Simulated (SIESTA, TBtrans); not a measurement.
# Transport through 17 atomic layers of CdS(001), S-terminated, between Au(100) leads (relaxed at zero bias, lead layers held), part 2 of 3

A study of how the conductance of 17 atomic layers of CdS(001), S-terminated, between Au(100) leads (relaxed at zero bias, lead layers held) changes with the level of theory. The current runs along the third cell vector; the first and last atoms are layers of the leads.

SIESTA 5.4.2 and TBtrans 5.4.2; PBE, numerical atomic orbitals (DZP), PseudoDojo norm-conserving files converted to PSML; other levels are named step by step (the session's first sound run).

So far. Step 2 (Relaxation with the leads held): The path lists 9 of the run's 10 geometries; the energy of the last one is missing from the table. From the first geometry to the last the energy changes by -1.20 eV. Step 3 (One principal layer of the lead): SIESTA lists orbital radii in bohr. The longest on the lead's atoms, 6.13 bohr, is 3.24 Å, so two such orbitals overlap up to 6.49 Å; the nearest atoms of layers two apart are 10.63 Å apart.

### 4. Self-consistent junction, 0 V, case PBE, DZP, periodic

This step: PBE, numerical atomic orbitals (DZP), PseudoDojo norm-conserving files converted to PSML; periodic run of the junction (SIESTA 5.4.2).

System of this step: 17 atomic layers of CdS(001), S-terminated, between Au(100) leads as built, then relaxed. The cell holds 43 atoms: 26 Au, 9 S and 8 Cd. Its edges and angles: a = 4.170 Å, b = 4.170 Å, c = 51.656 Å, α = 90.0°, β = 90.0°, γ = 90.0°. Regions: left electrode layer, 8 atoms (8 Au); scattering region, 27 atoms (10 Au, 9 S and 8 Cd); right electrode layer, 8 atoms (8 Au). The structure's axis is c.

The junction runs as a periodic cell, and its Hamiltonian is saved for the transmission.

Contents of DEV.fdf:

```
SystemLabel DEV
NumberOfAtoms 43
NumberOfSpecies 3
%block ChemicalSpeciesLabel
  1 79 Au
  2 16 S
  3 48 Cd
%endblock ChemicalSpeciesLabel
LatticeConstant 1.0 Ang
%block LatticeVectors
  4.170000 0.000000 0.000000
  0.000000 4.170000 0.000000
  0.000000 0.000000 51.656233
%endblock LatticeVectors
AtomicCoordinatesFormat Ang
%block AtomicCoordinatesAndAtomicSpecies
  0.000000 0.000000 1.042500 1
  2.085000 2.085000 1.042500 1
  2.085000 0.000000 3.127500 1
  0.000000 2.085000 3.127500 1
  0.000000 0.000000 5.212500 1
  2.085000 2.085000 5.212500 1
  2.085000 0.000000 7.297500 1
  0.000000 2.085000 7.297500 1
  -0.000000 -0.000000 9.297359 1
  2.085000 2.085000 9.296367 1
  2.085000 0.000000 11.218831 1
  -0.000000 2.085000 11.417709 1
  -0.000000 0.000000 13.074537 2
  2.085000 -0.000000 14.520905 3
  2.085000 2.085000 15.942071 2
  0.000000 2.085000 17.386735 3
  -0.000000 0.000000 18.840624 2
  2.085000 0.000000 20.316536 3
  2.085000 2.085000 21.798680 2
  -0.000000 2.085000 23.292748 3
  0.000000 0.000000 24.786168 2
  2.085000 -0.000000 26.280211 3
  2.085000 2.085000 27.773504 2
  0.000000 2.085000 29.256430 3
  -0.000000 -0.000000 30.731539 2
  2.085000 -0.000000 32.185111 3
  2.085000 2.085000 33.630658 2
  0.000000 2.085000 35.052772 3
  0.000000 0.000000 36.503530 2
  2.085000 0.000000 38.166389 1
  0.000000 2.085000 38.372054 1
  -0.000000 -0.000000 40.310099 1
  2.085000 2.085000 40.313884 1
  2.085000 0.000000 42.343688 1
  -0.000000 2.085000 42.340588 1
  0.000000 0.000000 44.358733 1
  2.085000 2.085000 44.358733 1
  2.085000 0.000000 46.443733 1
  0.000000 2.085000 46.443733 1
  0.000000 0.000000 48.528733 1
  2.085000 2.085000 48.528733 1
  2.085000 0.000000 50.613733 1
  0.000000 2.085000 50.613733 1
%endblock AtomicCoordinatesAndAtomicSpecies
XC.Functional GGA
XC.Authors PBE
PAO.BasisSize DZP
PAO.EnergyShift 0.01 Ry
PAO.SplitNorm 0.15
Mesh.Cutoff 300 Ry
ElectronicTemperature 300 K
Spin non-polarized
MaxSCFIterations 200
SCF.MustConverge true
SCF.DM.Tolerance 0.0001
SCF.H.Tolerance 0.001 eV
SCF.Mixer.Method Pulay
SCF.Mixer.Weight 0.05
SCF.Mixer.History 10
WriteMullikenPop 1
%block kgrid.MonkhorstPack
  6 0 0 0.0
  0 6 0 0.0
  0 0 2 0.0
%endblock kgrid.MonkhorstPack
%block TS.Elecs
  Left
  Right
%endblock TS.Elecs
%block TS.Elec.Left
  HS ELEC.TSHS
  DM-init bulk
  chemical-potential Left
  semi-inf-direction -A3
  electrode-position 1
  bulk true
  Eta 0.0001 eV
  Out-of-core true
  tbt.Out-of-core false
%endblock TS.Elec.Left
%block TS.Elec.Right
  HS ELEC.TSHS
  DM-init bulk
  chemical-potential Right
  semi-inf-direction +A3
  electrode-position end -1
  bulk true
  Eta 0.0001 eV
  Out-of-core true
  tbt.Out-of-core false
%endblock TS.Elec.Right
%block TS.ChemPots
  Left
  Right
%endblock TS.ChemPots
%block TS.ChemPot.Left
  mu V/2
  contour.eq
    begin
      C-Left
      T-Left
    end
%endblock TS.ChemPot.Left
%block TS.Contour.C-Left
  part circle
  from -130.0 eV + V/2 to -10 kT + V/2
  points 40
  method g-legendre
%endblock TS.Contour.C-Left
%block TS.Contour.T-Left
  part tail
  from prev to inf
  points 10
  method g-fermi
%endblock TS.Contour.T-Left
%block TS.ChemPot.Right
  mu -V/2
  contour.eq
    begin
      C-Right
      T-Right
    end
%endblock TS.ChemPot.Right
%block TS.Contour.C-Right
  part circle
  from -130.0 eV - V/2 to -10 kT - V/2
  points 40
  method g-legendre
%endblock TS.Contour.C-Right
%block TS.Contour.T-Right
  part tail
  from prev to inf
  points 10
  method g-fermi
%endblock TS.Contour.T-Right
TS.Elecs.Neglect.Principal true
TS.Contours.Eq.Pole 2.5 eV
%block TS.Contours.nEq
  neq
%endblock TS.Contours.nEq
%block TS.Contour.nEq.neq
  part line
  from -|V|/2 - 5 kT to |V|/2 + 5 kT
  delta 0.02 eV
  method mid-rule
%endblock TS.Contour.nEq.neq
Diag.ParallelOverK true
SaveElectrostaticPotential true
DM.UseSaveDM true
SolutionMethod diagon
TS.HS.Save true
```

Run with:

```sh
> OMP_NUM_THREADS=1 mpirun -n 4 siesta DEV.fdf > periodic.scf0.out
```

The program printed:

```text
[set-up: chosen lines alone; mixer, timer, moment and ruler lines and repeats of a warning are left out throughout]
                           *  WELCOME TO SIESTA  *
reinit: Reading from file DEV.fdf
reinit: System Label: DEV
Semicore shell(s) with  8 electrons included in the valence for Au
Semicore shell(s) with  8 electrons included in the valence for Cd
# WARNING: This information might be incomplete!
siesta: System type = bulk
initatomlists: Number of atoms, orbitals, and projectors:     43   763   956
redata: Spin configuration                          = none
redata: Mesh Cutoff                                 =   300.0000 Ry
redata: Max. number of SCF Iter                     =      200
Total number of electrons:   708.000000
siesta: k-grid: Number of k-points = 46
Attempting to read DM from file... Failed...
InitMesh: MESH = 48 x 48 x 540 = 1244160
InitMesh: Mesh cutoff (required, used) =   300.000   302.026 Ry
[...]
iscf     Eharris(eV)        E_KS(eV)     FreeEng(eV)     dDmax    Ef(eV) dHmax(eV)
   scf:    1  -142430.649100  -144587.351563  -144587.389771  1.759104 -0.043264230.781155
   scf:    2   332676.765262     6405.817949     6405.749776 18.750544  0.772675**********
   scf:    3  -136561.694397  -145413.516559  -145413.542722 18.818014 -0.471585112.141673
   scf:    4  -145553.999686  -145514.070438  -145514.097667  0.734482 -0.594473 85.991682
   scf:    5  -145552.303743  -145560.200656  -145560.230477  0.182862 -0.774046 68.534063
   scf:    6  -145615.022891  -145603.414379  -145603.443799  0.129899 -0.843575 40.159639
   scf:    7  -145692.621757  -145659.462603  -145659.484681  0.206642 -1.397482  9.879557
   scf:    8  -145689.759400  -145678.243196  -145678.255670  0.239547 -1.932790  8.592333
   scf:    9  -145683.757907  -145681.856125  -145681.866601  0.126677 -2.173381  4.179041
   scf:   10  -145682.129885  -145682.575930  -145682.587226  0.093379 -2.196727  2.865750
   scf:   11  -145682.892015  -145682.812397  -145682.824188  0.037022 -2.161658  2.155090
   scf:   12  -145682.958013  -145682.920324  -145682.931832  0.020490 -2.217749  0.848836
   scf:   13  -145682.953004  -145682.942239  -145682.953690  0.009072 -2.243048  0.772086
   scf:   14  -145682.922212  -145682.937529  -145682.949292  0.005246 -2.255422  1.075350
   scf:   15  -145682.955689  -145682.948690  -145682.960441  0.003805 -2.268848  0.733221
   scf:   16  -145682.943359  -145682.946412  -145682.958190  0.001250 -2.268946  0.795153
   scf:   17  -145682.955288  -145682.954076  -145682.965964  0.010745 -2.329011  0.341157
   scf:   18  -145682.956745  -145682.955582  -145682.967420  0.002323 -2.326275  0.284557
   scf:   19  -145682.958815  -145682.957919  -145682.969667  0.001801 -2.331665  0.053818
   scf:   20  -145682.958180  -145682.958070  -145682.969806  0.000607 -2.330856  0.021765
   scf:   21  -145682.958205  -145682.958145  -145682.969887  0.000378 -2.330352  0.022962
   scf:   22  -145682.958241  -145682.958200  -145682.969946  0.000374 -2.329606  0.008573
   scf:   23  -145682.958267  -145682.958235  -145682.969982  0.000218 -2.329561  0.006569
   scf:   24  -145682.958309  -145682.958276  -145682.970017  0.000346 -2.328788  0.006638
   scf:   25  -145682.958292  -145682.958285  -145682.970027  0.000145 -2.328877  0.003506
   scf:   26  -145682.958306  -145682.958296  -145682.970036  0.000190 -2.328671  0.002263
   scf:   27  -145682.958300  -145682.958298  -145682.970038  0.000041 -2.328568  0.002703
   scf:   28  -145682.958302  -145682.958300  -145682.970039  0.000045 -2.328256  0.002058
   scf:   29  -145682.958301  -145682.958301  -145682.970039  0.000036 -2.328117  0.001270
   scf:   30  -145682.958300  -145682.958300  -145682.970040  0.000029 -2.328048  0.000449
SCF Convergence by DM+H criterion
max |DM_out - DM_in|         :     0.0000286365
max |H_out - H_in|      (eV) :     0.0004488207
SCF cycle converged after 30 iterations
[...]
siesta: E_KS(eV) =          -145682.9583
[...]
Max    0.429750    constrained
[...]
siesta: Final energy (eV):
siesta:  Band Struct. =  -22905.550890
siesta:       Kinetic =   44436.654724
siesta:       Hartree =  376093.270305
siesta:         Edftu =       0.000000
siesta:       Eso     =       0.000000
siesta:    Ext. field =       0.000000
siesta:         Exch. =  -23052.340107
siesta:         Corr. =   -1425.527666
siesta:     Bulk bias =       0.000000
siesta:   Exch.-corr. =  -24477.867773
siesta:  Ion-electron = -800966.169677
siesta:       Ion-ion =  259231.154121
siesta:       Ekinion =       0.000000
siesta: D3 dispersion =       0.000000
siesta:         Total = -145682.958300
siesta:         Fermi =      -2.328048
[...]
WARNING: BASIS_ENTHALPY and BASIS_HARRIS_ENTHALPY files are deprecated. They will be removed in future releases.
[...]
Job completed
Job completed
```

The job ended after 10 min (4 MPI ranks of Arm Neoverse V2, shared host; peak memory 1.4 GiB).

This step gave:

- free energy: -145682.9700 eV
- Fermi energy: -2.328 eV
- orbitals: 763
- lead step: -0.02549 eV

This run is periodic; the leads' self-energies come in only at the next step. Counted from each run's Fermi level, the end layer's on-site energies lie 0.025 eV from those of the bulk electrode, a small step on average.

### 5. Transmission at zero bias, case PBE, DZP, periodic

This step: PBE, numerical atomic orbitals (DZP), PseudoDojo norm-conserving files converted to PSML; Hamiltonian of the periodic cell between leads' self-energies (TBtrans 5.4.2).

T(E) comes from the Green function of the saved Hamiltonian with both leads attached, energy by energy.

Contents of TBT.fdf:

```
TS.Voltage 0 eV
TBT.HS DEV.TSHS
%block TBT.k
  12 0 0 0.0
  0 12 0 0.0
  0 0 1 0.0
%endblock TBT.k
%block TBT.Contour.line
  from -1.02 eV to 1.02 eV
  delta 0.04 eV
  method mid-rule
%endblock TBT.Contour.line
TBT.T.Bulk true
TBT.DOS.Gf true
TBT.T.Eig 0
TBT.Elecs.Eta 0.0001 eV
%include DEV.fdf
```

Run with:

```sh
> OMP_NUM_THREADS=1 mpirun -n 4 tbtrans TBT.fdf > periodic.tbt0.out
```

The program printed:

```text
[set-up: chosen lines alone; mixer, timer, moment and ruler lines and repeats of a warning are left out throughout]
                           *  WELCOME TO TBtrans  *
reinit: Reading from file TBT.fdf
reinit: System Label: DEV
tbt: Number of transport k-points = 74
tbt: Electronic temperature (reference)             =  300.0000 K
tbt: No applied bias
tbt:           >> Electrodes <<
tbt: >> Left
tbt:   Chemical shift                               =    0.000000 eV
tbt:   Electronic temperature                       =  300.000000 K
tbt:   Electrode self-energy imaginary Eta          =  0.1000E-03 eV
tbt: >> Right
tbt:   Chemical shift                               =    0.000000 eV
tbt:   Electronic temperature                       =  300.000000 K
tbt:   Electrode self-energy imaginary Eta          =  0.1000E-03 eV
ts:              >> TBtrans contour <<
 Left principal cell is perfect!
 Right principal cell is perfect!
Region (27): [A]-device
  [ 9 -- 35 ]
  [ 1 -- 8 ]
  [ 9 -- 14 ]
  [ 36 -- 43 ]
  [ 30 -- 35 ]
Region (6): [TRI] device region
tbt: [memory] sum of electrode and sparse: 10.313 MB
tbt: Estimated file size of DEV.TBT.nc: 11.038 MB
[...]
Currents (ensure entire Fermi function window):
Left -> Right, V [V] / I [A]:  0.00000     V /  0.00000     A
Left -> Right, V [V] / P [W]:  0.00000     V /  0.00000     W
```

The job ended after 5.2 min (4 MPI ranks; peak memory 0.23 GiB).

Numbers from this step:

```
transmission at the Fermi level : 3.22e-4
open channels of the lead       : 1.923
conductance                     : 3.40e-4 G₀
conductance per area            : 1.51e11 S/m²
thermopower                     : -41.31 μV/K
```

One spin. Table of transmission by energy, zero at the Fermi level:

```tsv
energy (eV)	transmission
-1.000	6.8e-4
-0.920	0.00173
-0.800	2.6e-4
-0.720	2.0e-4
-0.600	1.4e-4
-0.520	1.3e-4
-0.440	1.2e-4
-0.320	1.3e-4
-0.240	1.4e-4
-0.160	1.7e-4
-0.040	2.7e-4
0.000	3.2e-4
0.040	4.0e-4
0.160	9.4e-4
0.240	0.00208
0.320	0.00517
0.440	0.00690
0.520	0.00852
0.600	0.0272
0.640	0.0280
0.720	0.0162
0.800	0.0227
0.840	0.0401
0.920	0.0247
1.000	0.0296
```

At the mean Fermi level; k in fractions of b1, b2. Transmission by k, the first 40 of 74 rows:

```tsv
k1	k2	weight	t
-0.4167	0	0.01389	5.69e-6
-0.3333	0	0.01389	4.68e-6
-0.25	0	0.01389	4.70e-6
-0.1667	0	0.01389	8.29e-6
-0.08333	0	0.01389	0.001432
0	0	0.006944	0.0404
0.5	0	0.006944	5.04e-6
-0.4167	0.08333	0.01389	8.67e-7
-0.3333	0.08333	0.01389	7.21e-7
-0.25	0.08333	0.01389	1.09e-6
-0.1667	0.08333	0.01389	1.19e-6
-0.08333	0.08333	0.01389	2.91e-5
0	0.08333	0.01389	0.001433
0.08333	0.08333	0.01389	2.91e-5
0.1667	0.08333	0.01389	1.19e-6
0.25	0.08333	0.01389	1.09e-6
0.3333	0.08333	0.01389	7.21e-7
0.4167	0.08333	0.01389	8.67e-7
0.5	0.08333	0.01389	7.76e-7
-0.4167	0.1667	0.01389	5.83e-10
-0.3333	0.1667	0.01389	3.62e-9
-0.25	0.1667	0.01389	1.35e-8
-0.1667	0.1667	0.01389	3.59e-8
-0.08333	0.1667	0.01389	1.26e-6
0	0.1667	0.01389	8.38e-6
0.08333	0.1667	0.01389	1.26e-6
0.1667	0.1667	0.01389	3.59e-8
0.25	0.1667	0.01389	1.35e-8
0.3333	0.1667	0.01389	3.62e-9
0.4167	0.1667	0.01389	5.83e-10
0.5	0.1667	0.01389	4.67e-11
-0.4167	0.25	0.01389	1.98e-10
-0.3333	0.25	0.01389	3.51e-10
-0.25	0.25	0.01389	6.39e-10
-0.1667	0.25	0.01389	1.29e-8
-0.08333	0.25	0.01389	1.05e-6
0	0.25	0.01389	4.65e-6
0.08333	0.25	0.01389	1.05e-6
0.1667	0.25	0.01389	1.29e-8
0.25	0.25	0.01389	6.39e-10
```

Mulliken DOS an atom, one spin over height of the atomic layer and energy from the Fermi level.

Ten even steps from '0' (0.000 states/eV) to '9' (0.473 states/eV), each cell a mean:
```
2211000000000000011223
2211000000000000011222
2211000000000000011222
2210000000000000001222
2210000000000000001222
2210000000000000001222
2220000000000000001222
2220000000000000002223
2220000000000000002222
2220000000000000002222
2220000000000000002223
2220000000000000002223
3220000000000000002222
3220000000000000002233
2220000000000000002223
2230000000000000003222
2470000000000000008423
2480000000000000007422
3480100000000000006422
2460100000000000107422
3690100000000000109633
3460100000000000106433
```
Columns: height of the atomic layer (Å) from 9.30 to 42.3 (not evenly spaced); rows upwards: energy from the Fermi level (eV) from -1 to 1.

One spin. Open channels of the lead against energy, zero at the Fermi level:

```tsv
energy (eV)	open channels of the lead
-1.000	1.62
-0.960	1.62
-0.880	1.56
-0.840	1.62
-0.800	1.62
-0.720	1.67
-0.680	1.67
-0.640	1.70
-0.560	1.70
-0.520	1.76
-0.440	1.78
-0.400	1.78
-0.360	1.78
-0.280	1.81
-0.240	1.81
-0.200	1.81
-0.120	1.87
-0.080	1.92
-0.040	1.92
0.000	1.92
0.040	1.92
0.080	1.87
0.120	1.87
0.200	1.92
0.240	1.92
0.280	1.92
0.360	1.98
0.400	1.98
0.440	1.98
0.520	1.92
0.560	1.98
0.640	1.98
0.680	1.98
0.720	2.01
0.800	2.06
0.840	2.06
0.880	2.06
0.960	2.09
1.000	2.15
```

One spin; device region. The density of states, device by energy, zero at the Fermi level; read off at these points:

energy (eV), density of states, device (states/eV) and a bar from the least value:
```
   -1.000       2.70 ###############
   -0.920       3.44 #########################
   -0.840       3.86 ##############################
   -0.800       2.58 #############
   -0.720       3.09 ####################
   -0.640       2.68 ###############
   -0.600       2.36 ###########
   -0.560       3.09 ####################
   -0.520       3.07 ####################
   -0.440       1.80 ###
   -0.320       1.66 #
   -0.240       1.78 ###
   -0.160       1.69 ##
   -0.040       1.71 ##
    0.000       1.70 ##
    0.040       1.79 ###
    0.160       1.55 
    0.240       1.60 #
    0.320       1.79 ###
    0.440       1.60 #
    0.520       1.64 #
    0.600       1.75 ###
    0.720       1.64 #
    0.800       1.73 ##
    0.920       1.74 ##
    1.000       1.84 ####
```

The conductance is 3.4e-4 G0. The thermopower is negative, since T(E) rises through the Fermi level. A single transverse k-point gives 87 % of T at the Fermi level, so the value hangs on the mesh. By hand: With G0 = 2e²/h = 77.48 µS, G = 3.4e-4 × 77.48 µS = 0.0263 µS, a resistance of 38.0 MΩ a cell. Mott's formula S = −(π²k²T/3e) d ln T/dE has the factor 7.33 µV/K × eV at 300 K; T(−0.05 eV) = 2.56e-4 and T(+0.05 eV) = 4.29e-4 give a slope of 5.15 per eV and S ≈ -37.7 µV/K, against -41.3 from the full integral. Per area that is a resistance of 6.60 Ω µm². The largest transmission lies at normal incidence, 0.040.

[end of part 2 of 3]

[Logs are printed without paths, hosts, clocks, repeated set-up lines and the standing remarks that a program may print on its own settings, such as how far it seeks lower states.]

[Hosts, paths, dates, database ids (printed as entryN), source tags and the programs' standing remarks are cut or masked in the printed files.]

[The hand estimate by Mott's formula is printed only where it lies within 25 % of the full integral.]
